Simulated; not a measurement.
# 2H-TaSSe bilayer (like faces together) in a perpendicular field, part 2 of 3

What dipole does a perpendicular field induce in the 2H-TaSSe bilayer (like faces together)? A positive field points along +c.

Plane-wave DFT, LDA, built-in PAW.

So far. Step 2 (Relaxation): The lattice constant a goes from 3.405 to 3.332 Å.

## (3) Atoms held, field 0

A sawtooth potential applies the field, turning back in the middle of the vacuum. With the dipole correction the typed value is the field outside the slab. The induced dipole is small, so the SCF threshold is tight.

The cell differs from the one that the last finished run ended in (c 51.449 → 27.200 Å).

File input.yaml:

```yaml
crystal:
  lattice:
    - [3.3319696648, 0.0, 0.0]
    - [-1.6659848324, 2.8855703744, 0.0]
    - [0.0, 0.0, 27.2004980652]
  atoms:
    - { symbol: Se, position: [0.3333333333, 0.6666666667, 0.3308762942] }
    - { symbol: Ta, position: [0.0, 0.0, 0.3937847718] }
    - { symbol: S, position: [0.3333333333, 0.6666666667, 0.4487699979] }
    - { symbol: Se, position: [0.6666666667, 0.3333333333, 0.6691237058] }
    - { symbol: Ta, position: [0.3333333333, 0.6666666667, 0.6063594109] }
    - { symbol: S, position: [0.6666666667, 0.3333333333, 0.5513104642] }
kpoints:
  mp_grid: { grid: [18, 18, 1] }
  band_path:
    path: [[0, 0, 0], [0.5, 0, 0], [0.33333333, 0.33333333, 0], [0, 0, 0]]
    npoints: 16
hamiltonian:
  xc: lda
scf:
  occupations: { method: fermi_dirac, width: 0.05 }
  convergence: { dr2_threshold: 1.0e-10 }
efield:
  axis: 3
  dipole_correction: true
  ramp_position: 0.97
  ramp_width: 0.06
  amplitude: 0
output:
  dos: { projected: true, e_range: [-6, 5] }
  bader: true
  write_potential: true
  write_density: true
  volumetric_format: npy
  elf: true
```

Command:

```sh
$ dft run input.yaml --threads 4 --pin off --max-ram 6144MiB --backend cpu --events-out ev --progress --plain --runs-dir out
```

Numbers of over 12 decimals in the logs are rounded to 6 here.

The log of the run:

```text
[...]
Crystal: 6 atoms, lattice volume = 261.523 Å³
Basis set: ecut = 420 eV, 5191 PW (Γ)
Bands: 42, of which v1, the nominal top of the filled ones, is band 35 counted from 1 (34 counted from 0)
Symmetry: 6 space group operations
[...]
k-points: 37 of 324 (time reversal used)
[...]
SCF iter   1: F=—  HF=-31876.657816 eV  |F-HF|=—  |Δ(HF+E_count)|=         —  Δρ=7.09e-3  dr2=1.16e0  ethr=1.77e-3  p=-0.002 e·Å  D=-1.48e-3 V/Å  ΔV_dip=0.04 eV  dr2_dipole=7.18e-3  V_vac-E_F(+/−)=5.13/5.09 eV  ⟨swp⟩=7.6  Hψ=6354  notcnv=0  defer=27
efield: sawtooth ramp at fractional position 0.9700 (set: `efield.ramp_position`, or a place that a band, a saddle search or an elastic batch's reference lends), width 0.0600; the density the first Hamiltonian is built on has a dipole p = -0.002 e·Å; the dipole correction subtracts the counter field D = -1.48e-3 V/Å, which shifts the + side's vacuum level by +0.04 eV against the − side's; the planar-averaged density in the ramp window peaks in size at 1.6e-5 e/Å³
[...]
SCF iter   2: F=—  HF=-31876.584583 eV  |F-HF|=—  |Δ(HF+E_count)|=   7.32e-2  Δρ=3.45e-3  dr2=9.56e-2  ethr=1.66e-3  p=0.002 e·Å  D=1.67e-3 V/Å  ΔV_dip=-0.05 eV  dr2_dipole=2.76e-6  V_vac-E_F(+/−)=6.00/6.05 eV  ⟨swp⟩=2.4  Hψ=2163  notcnv=0  defer=53
[...]
SCF iter  11: F=-31876.566011 eV  HF=-31876.566011 eV  |F-HF|=2.91e-11  |Δ(HF+E_count)|=  9.93e-10  Δρ=1.69e-7  dr2=5.99e-11  ethr=1.00e-12  p=0.000 e·Å  D=1.11e-4 V/Å  ΔV_dip=-0.00 eV  dr2_dipole=8.40e-15  V_vac-E_F(+/−)=5.74/5.75 eV  ⟨swp⟩=11.1  Hψ=6286  notcnv=0
SCF 1 converged in 11 iterations: F = -31876.566011 eV  dr2 = 5.99e-11
[...]
NSCF: frozen V_eff on 49 k-points
efield: sawtooth ramp at fractional position 0.9700 (kept from the solve that this one continues, or follows in the run), width 0.0600; the density the first Hamiltonian is built on has a dipole p = 0.000 e·Å; the dipole correction subtracts the counter field D = 1.11e-4 V/Å, which shifts the + side's vacuum level by -0.00 eV against the − side's; the planar-averaged density in the ramp window peaks in size at 2.4e-6 e/Å³
[...]
SCF converged after 11 iterations
Free energy (F): -31876.566011 eV
[...]
Internal energy: -31876.525488 eV  (E = F + TS)
E sigma→0 (E₀):  -31876.545750 eV
Entropy (-TS):   -0.040522 eV (-6.754 meV/atom)
Fermi energy:    1.766529 eV
Dipole field:    D = 0.000111 V/Å  (p = 0.000160 e·Å, saw-weighted, corrected)
Work function:   Φ+ = 5.7448 eV   Φ− = 5.7478 eV
Levels:          The Fermi level and band energies are counted from a zero that moves with the ramp; work functions are not
[...]
--- Band table (eV; the first three rows and the last of 37) ---
  k-point 0: bands = [... 31 lower, 0.9321, 0.9577, 0.9577, 2.3840, 3.2955, 5.0669, 5.0669, 5.1866, ... 3 higher]
  k-point 1: bands = [... 31 lower, 0.8946, 0.9075, 0.9517, 2.3720, 3.1608, 5.0302, 5.0839, 5.1195, ... 3 higher]
  k-point 2: bands = [... 31 lower, 0.7384, 0.7853, 0.9508, 2.3123, 2.8142, 4.7578, 4.8264, 5.0491, ... 3 higher]
  k-point 36: bands = [... 31 lower, -1.0106, -0.0281, 0.0546, 2.4147, 2.4170, 4.0986, 4.1260, 5.6813, ... 3 higher]
--- Bader charges: 6 sites ---
  site symbol  charge [e]  shift [e]
     0     Se     -0.6852     0.0026
     1     Ta      1.5326     0.0055
     2      S     -0.8464     0.0029
     3     Se     -0.6870     0.0026
     4     Ta      1.5329     0.0056
     5      S     -0.8469     0.0029
  estimated error of the sums over rays = 7.8e-4 e
```

The job ended after 25 s (4 threads of Intel Xeon Platinum 8488C (Sapphire Rapids), shared host; peak memory 0.91 GiB; 97 s of CPU time).

Reading the cycles: dr2 is the Hartree energy of the density residual (eV), the measure of convergence; HF is the Harris–Foulkes estimate of the energy, which meets the free energy F at convergence.

This step gave:

| Property | Result |
| --- | --- |
| energy at zero smearing | -31876.5457 eV |
| work function, upper face | 5.745 eV |
| dipole along the normal | 1.60e-4 e·Å |

Running mean over a fixed 2.7 Å (it still follows the layers) of the planar mean; the ramp of the sawtooth is left out. The electron's electrostatic potential energy less the Fermi level by z:

```
z (Å)  electron's electrostatic potential energy less the Fermi level (eV)
  3.5                                                                 5.75
  4.0                                                                 5.75
  4.5                                                                 5.75
  5.0                                                                 5.75
  5.5                                                                 5.74
  6.0                                                                 5.70
  6.5                                                                 5.55
  7.0                                                                 4.80
  7.5                                                                 3.19
  8.0                                                                 1.34
  8.5                                                               -0.620
  9.0                                                                -3.10
  9.5                                                                -6.51
 10.0                                                                -8.41
 10.5                                                                -9.02
 11.0                                                                -9.47
 11.5                                                                -9.09
 12.0                                                                -6.22
 12.5                                                                -2.70
 13.0                                                               -0.686
 13.5                                                              -0.0597
 14.0                                                               -0.285
 14.5                                                                -1.68
 15.0                                                                -4.67
 15.5                                                                -8.18
 16.0                                                                -9.50
 16.5                                                                -9.22
 17.0                                                                -8.70
 17.5                                                                -7.55
 18.0                                                                -4.46
 18.5                                                                -1.48
 19.0                                                                0.560
 19.5                                                                 2.46
 20.0                                                                 4.22
 20.5                                                                 5.36
 21.0                                                                 5.66
 21.5                                                                 5.73
 22.0                                                                 5.74
 22.5                                                                 5.74
 23.0                                                                 5.74
 23.5                                                                 5.74
 24.0                                                                 5.74
```

The density of states has structure finer than the step of the table below, so its rows give means over 0.25 eV, whole bins alone (the curve runs from -6 to 1.99 eV). Peaks (eV: height): -4.290: 7.52, -3.990: 13.6, -3.630: 11.7, -2.880: 9.48, -1.640: 9.24, -1.420: 9.26, -1.180: 9.50.

Table of density of states by energy, zero at the Fermi level; means over each step:

energy (eV), density of states (states/eV a cell) and a bar:
```
    -5.75        2.4 #########
    -5.50        3.2 #############
    -5.25        5.4 #####################
    -5.00        2.8 ###########
    -4.75        4.9 ###################
    -4.50        3.7 ###############
    -4.25        3.7 ##############
    -4.00        6.6 ##########################
    -3.75        4.6 ##################
    -3.50        3.2 ############
    -3.25        3.1 ############
    -3.00        6.6 ##########################
    -2.75        6.8 ##########################
    -2.50        5.1 ####################
    -2.25        3.3 #############
    -2.00        1.6 ######
    -1.75        5.0 ###################
    -1.50        7.7 ##############################
    -1.25        7.2 ############################
    -1.00        5.3 #####################
    -0.75        1.5 ######
    -0.50        0.7 ###
    -0.25        4.7 ##################
     0.00        5.1 ####################
     0.25        2.8 ###########
     0.50        2.0 ########
     0.75        0.3 #
     1.00        0.2 #
     1.25        0.2 #
     1.50        0.1 
     1.75        0.0
```

Projected DOS per atom over height of the atomic layer and energy from the Fermi level. Layers: Se Ta S S Ta Se from below.

Ten even steps from '_' (0.00 states/eV) to '@' (1.97 states/eV), each cell a mean:
```
____________
____________
____________
__..____..__
__==____==__
..%%....%%..
__==....++__
::________::
%%--------%%
@@==++++--@@
--..::--..++
::..::::::::
--==++++==--
++++%%##++==
::::--::..::
==----++--==
----**++====
--::----::--
==--------==
..--====--::
..--====::..
....::::....
```
Columns: height of the atomic layer (Å) from 9 to 18.2 (not evenly spaced); rows upwards: energy from the Fermi level (eV) from -5.96 to 1.96.

Electronic bands along the path, in eV, zero at the Fermi level:

```
  point  band 31  band 32  band 33  band 34  band 35  band 36  band 37  band 38
      Γ    -0.83    -0.83    -0.81    -0.81     0.62     1.53     3.30     3.30
halfway    -1.44    -1.23    -1.22    -1.09    -0.13    -0.01     2.71     2.93
      M    -1.74    -1.43    -0.93    -0.82    -0.37    -0.31     3.54     3.59
halfway    -2.40    -2.29    -1.66    -1.52     0.16     0.24     3.10     3.11
      K    -2.83    -2.78    -1.79    -1.71     0.65     0.65     2.33     2.36
halfway    -1.76    -1.73    -1.06    -0.92    -0.13    -0.01     2.46     2.69
      Γ    -0.83    -0.83    -0.81    -0.81     0.62     1.53     3.30     3.30
```

Valence density in the ca plane at fractional y = 0.667, with atoms of Se and S and Ta within 0.2 Å of it. It is the smooth field of the valence electrons, not physical close to the nuclei.

Values in e/Å³, 5 rows by 16 columns, each cell a mean:
```
 0  0  0  0  0  0  0  0  0  0  0  0  0  0  0  0
 0  0  0  0  0  0  0  0  0  0  0  0  0  0  0  0
 0  0  0  0  0  0  1  7  0  0  1  1  0  0  3  2
 0  0  0  0  0  0  2 15  1  1  1  1  0  0  3  3
 0  0  0  0  0  0  0  1  0  0  1  0  0  0  1  1
```
Columns run along c (16.0 Å, from fractional 0.07 to 0.66 of the cell), rows up along a (3.3 Å). Atoms in or near the plane, at fractional coordinates: Se at (0.33, 0.33), S at (0.45, 0.33), Ta at (0.61, 0.33).

Electrostatic potential energy in the ca plane at fractional y = 0.667, with atoms of Se and S and Ta within 0.2 Å of it. With pseudopotentials it is smooth inside the atoms' cores, unlike the true potential.

Values in eV, 5 rows by 16 columns, each cell a mean:
```
  0 -12   0   6   6  -1   1   1  -2  -2   7   7   8   8   8   8
 -1  -6  -1   2   6   2  -2  -7  -1   1   7   7   8   8   8   8
-10   1 -22 -20   6   5 -18 -35  -5   5   7   7   8   8   8   8
-11   2 -26 -25   6   5 -22 -38  -7   6   7   7   8   8   8   8
 -5  -3  -7  -5   6   4  -7 -19  -1   4   7   7   8   8   8   8
```
Columns run along c (16.0 Å, from fractional 0.34 to 0.93 of the cell; values clipped at the 3rd and 97th percentile), rows up along a (3.3 Å). Atoms in or near the plane, at fractional coordinates: S at (0.45, 0.33), Ta at (0.61, 0.33).

ELF in the ca plane at fractional y = 0.667, with atoms of Se and S and Ta within 0.2 Å of it. It is the smooth field of the valence electrons, not physical close to the nuclei.

Values, 5 rows by 16 columns, each cell a mean:
```
0.23 0.26 0.21 0.17 0.21 0.73 0.60 0.31 0.65 0.71 0.43 0.05 0.00 0.00 0.00 0.00
0.46 0.19 0.50 0.52 0.17 0.62 0.45 0.26 0.56 0.61 0.29 0.03 0.00 0.00 0.00 0.00
0.64 0.31 0.66 0.77 0.29 0.22 0.40 0.58 0.29 0.22 0.04 0.00 0.00 0.00 0.00 0.00
0.59 0.33 0.53 0.68 0.35 0.13 0.43 0.49 0.25 0.12 0.02 0.00 0.00 0.00 0.00 0.00
0.61 0.23 0.68 0.74 0.18 0.47 0.36 0.39 0.44 0.47 0.16 0.01 0.00 0.00 0.00 0.00
```
Columns run along c (16.0 Å, from fractional 0.34 to 0.93 of the cell), rows up along a (3.3 Å). Atoms in or near the plane, at fractional coordinates: S at (0.45, 0.33), Ta at (0.61, 0.33).

The work function of the upper face is 5.74 eV.

## (4) Atoms held, field 0.05 V/Å

Changes to input.yaml since step 3:

```diff
@@ -27,6 +27,4 @@
   ramp_width: 0.06
-  amplitude: 0
+  amplitude: 0.05
 output:
-  dos: { projected: true, e_range: [-6, 5] }
-  bader: true
   write_potential: true
@@ -34,2 +32 @@
   volumetric_format: npy
-  elf: true
```

The log of the run:

```text
[...]
Crystal: 6 atoms, lattice volume = 261.523 Å³
Basis set: ecut = 420 eV, 5191 PW (Γ)
Bands: 42, of which v1, the nominal top of the filled ones, is band 35 counted from 1 (34 counted from 0)
Symmetry: 6 space group operations
[...]
k-points: 37 of 324 (time reversal used)
[...]
k-point 0: bands = [... 31 lower, 0.9316, 0.9580, 0.9580, 2.3841, 3.2954, 5.0664, 5.0664, 5.1880, ... 3 higher]
  k-point 1: bands = [... 31 lower, 0.8949, 0.9071, 0.9520, 2.3721, 3.1607, 5.0278, 5.0865, 5.1196, ... 3 higher]
  k-point 2: bands = [... 31 lower, 0.7387, 0.7851, 0.9509, 2.3124, 2.8141, 4.7541, 4.8301, 5.0491, ... 3 higher]
  k-point 36: bands = [... 31 lower, -1.0098, -0.0239, 0.0510, 2.4135, 2.4181, 4.0982, 4.1264, 5.6847, ... 3 higher]
[key lines of the parts left out:]
SCF converged after 12 iterations
Free energy (F): -31876.566776 eV
Fermi energy:    1.766508 eV
Dipole field:    D = 0.021061 V/Å  (p = 0.030439 e·Å, saw-weighted, corrected)
```

It took 12 s on 4 threads; peak memory 0.87 GiB.

The dipole is 0.0304 e·Å.

## (5) Single point, field -0.05 V/Å

Changes to input.yaml since step 4:

```diff
@@ -27,3 +27,3 @@
   ramp_width: 0.06
-  amplitude: 0.05
+  amplitude: -0.05
 output:
```

The log of the run:

```text
[...]
Crystal: 6 atoms, lattice volume = 261.523 Å³
Basis set: ecut = 420 eV, 5191 PW (Γ)
Bands: 42, of which v1, the nominal top of the filled ones, is band 35 counted from 1 (34 counted from 0)
Symmetry: 6 space group operations
[...]
k-points: 37 of 324 (time reversal used)
[...]
k-point 0: bands = [... 31 lower, 0.9321, 0.9574, 0.9574, 2.3837, 3.2954, 5.0671, 5.0671, 5.1849, ... 3 higher]
  k-point 1: bands = [... 31 lower, 0.8943, 0.9074, 0.9516, 2.3717, 3.1607, 5.0323, 5.0812, 5.1192, ... 3 higher]
  k-point 2: bands = [... 31 lower, 0.7382, 0.7851, 0.9508, 2.3120, 2.8142, 4.7608, 4.8229, 5.0489, ... 3 higher]
  k-point 36: bands = [... 31 lower, -1.0115, -0.0323, 0.0580, 2.4157, 2.4158, 4.0989, 4.1255, 5.6777, ... 3 higher]
[key lines of the parts left out:]
SCF converged after 12 iterations
Free energy (F): -31876.566760 eV
Fermi energy:    1.766389 eV
Dipole field:    D = -0.020842 V/Å  (p = -0.030122 e·Å, saw-weighted, corrected)
```

It took 12 s on 4 threads; peak memory 0.86 GiB.

The dipole is -0.0301 e·Å.

## (6) Atoms held, field 0.1 V/Å

Changes to input.yaml since step 5:

```diff
@@ -27,3 +27,3 @@
   ramp_width: 0.06
-  amplitude: -0.05
+  amplitude: 0.1
 output:
```

The log of the run:

```text
[...]
Crystal: 6 atoms, lattice volume = 261.523 Å³
Basis set: ecut = 420 eV, 5191 PW (Γ)
Bands: 42, of which v1, the nominal top of the filled ones, is band 35 counted from 1 (34 counted from 0)
Symmetry: 6 space group operations
[...]
k-points: 37 of 324 (time reversal used)
[...]
k-point 0: bands = [... 31 lower, 0.9308, 0.9584, 0.9584, 2.3840, 3.2952, 5.0658, 5.0658, 5.1893, ... 3 higher]
  k-point 1: bands = [... 31 lower, 0.8952, 0.9063, 0.9523, 2.3720, 3.1604, 5.0250, 5.0889, 5.1196, ... 3 higher]
  k-point 2: bands = [... 31 lower, 0.7391, 0.7845, 0.9509, 2.3124, 2.8139, 4.7498, 4.8338, 5.0489, ... 3 higher]
  k-point 36: bands = [... 31 lower, -1.0092, -0.0200, 0.0473, 2.4121, 2.4190, 4.0976, 4.1266, 5.6879, ... 3 higher]
[key lines of the parts left out:]
SCF converged after 12 iterations
Free energy (F): -31876.569055 eV
Fermi energy:    1.766321 eV
Dipole field:    D = 0.042014 V/Å  (p = 0.060721 e·Å, saw-weighted, corrected)
```

Run time: 12 s. Hardware: 4 threads; peak memory 0.86 GiB.

The dipole is 0.0607 e·Å.

## (7) Single point, field 0.2 V/Å

Changes to input.yaml since step 6:

```diff
@@ -27,3 +27,3 @@
   ramp_width: 0.06
-  amplitude: 0.1
+  amplitude: 0.2
 output:
```

The log of the run:

```text
[...]
Crystal: 6 atoms, lattice volume = 261.523 Å³
Basis set: ecut = 420 eV, 5191 PW (Γ)
Bands: 42, of which v1, the nominal top of the filled ones, is band 35 counted from 1 (34 counted from 0)
Symmetry: 6 space group operations
[...]
k-points: 37 of 324 (time reversal used)
[...]
k-point 0: bands = [... 31 lower, 0.9281, 0.9592, 0.9592, 2.3833, 3.2942, 5.0640, 5.0640, 5.1912, ... 3 higher]
  k-point 1: bands = [... 31 lower, 0.8960, 0.9034, 0.9533, 2.3714, 3.1594, 5.0183, 5.0931, 5.1190, ... 3 higher]
  k-point 2: bands = [... 31 lower, 0.7401, 0.7823, 0.9510, 2.3119, 2.8129, 4.7394, 4.8410, 5.0479, ... 3 higher]
  k-point 36: bands = [... 31 lower, -1.0084, -0.0125, 0.0394, 2.4089, 2.4203, 4.0959, 4.1264, 5.6862, ... 3 higher]
[key lines of the parts left out:]
SCF converged after 12 iterations
Free energy (F): -31876.578155 eV
Fermi energy:    1.765451 eV
Dipole field:    D = 0.083922 V/Å  (p = 0.121290 e·Å, saw-weighted, corrected)
```

It took 12 s on 4 threads; peak memory 0.86 GiB; 48 s of CPU time.

The dipole is 0.121 e·Å.

## (8) Single point, field 0.3 V/Å

Changes to input.yaml since step 7:

```diff
@@ -27,4 +27,6 @@
   ramp_width: 0.06
-  amplitude: 0.2
+  amplitude: 0.3
 output:
+  dos: { projected: true, e_range: [-6, 5] }
+  bader: true
   write_potential: true
@@ -32 +34,2 @@
   volumetric_format: npy
+  elf: true
```

The log of the run:

```text
[...]
Crystal: 6 atoms, lattice volume = 261.523 Å³
Basis set: ecut = 420 eV, 5191 PW (Γ)
Bands: 42, of which v1, the nominal top of the filled ones, is band 35 counted from 1 (34 counted from 0)
Symmetry: 6 space group operations
[...]
k-points: 37 of 324 (time reversal used)
[...]
k-point 36: bands = [... 31 lower, -1.0083, -0.0057, 0.0310, 2.4049, 2.4210, 4.0935, 4.1256, 5.6788, ... 3 higher]
--- Bader charges: 6 sites ---
  site symbol  charge [e]  shift [e]
     0     Se     -0.6995     0.0026
     1     Ta      1.5307     0.0055
     2      S     -0.8458     0.0029
     3     Se     -0.6727     0.0026
     4     Ta      1.5348     0.0055
     5      S     -0.8475     0.0029
  estimated error of the sums over rays = 8.0e-4 e
[key lines of the parts left out:]
SCF converged after 12 iterations
Free energy (F): -31876.593314 eV
Fermi energy:    1.763916 eV
Dipole field:    D = 0.125842 V/Å  (p = 0.181875 e·Å, saw-weighted, corrected)
```

Run time: 26 s. Hardware: 4 threads; peak memory 0.89 GiB; 1.7 min of CPU time.

The dipole is 0.182 e·Å.

(Part 2 of 3 ends here.)

[Logs are printed without paths, hosts, clocks, repeated set-up lines and the standing remarks that a program may print on its own settings, such as how far it seeks lower states.]

[Hosts, paths, dates, database ids (printed as entryN), source tags and the programs' standing remarks are cut or masked in the printed files.]

[Maps of the electrostatic potential energy from the program leave out the sawtooth potential of an applied field or a dipole correction, so their vacuum need not be flat; planar profiles and work functions include it.]

[The density of states shown here was stored with 400 of the rows of the run's finer table, so its peaks can read low, often by over a quarter, or be missed, and its means over a window can be off by a tenth or more.]
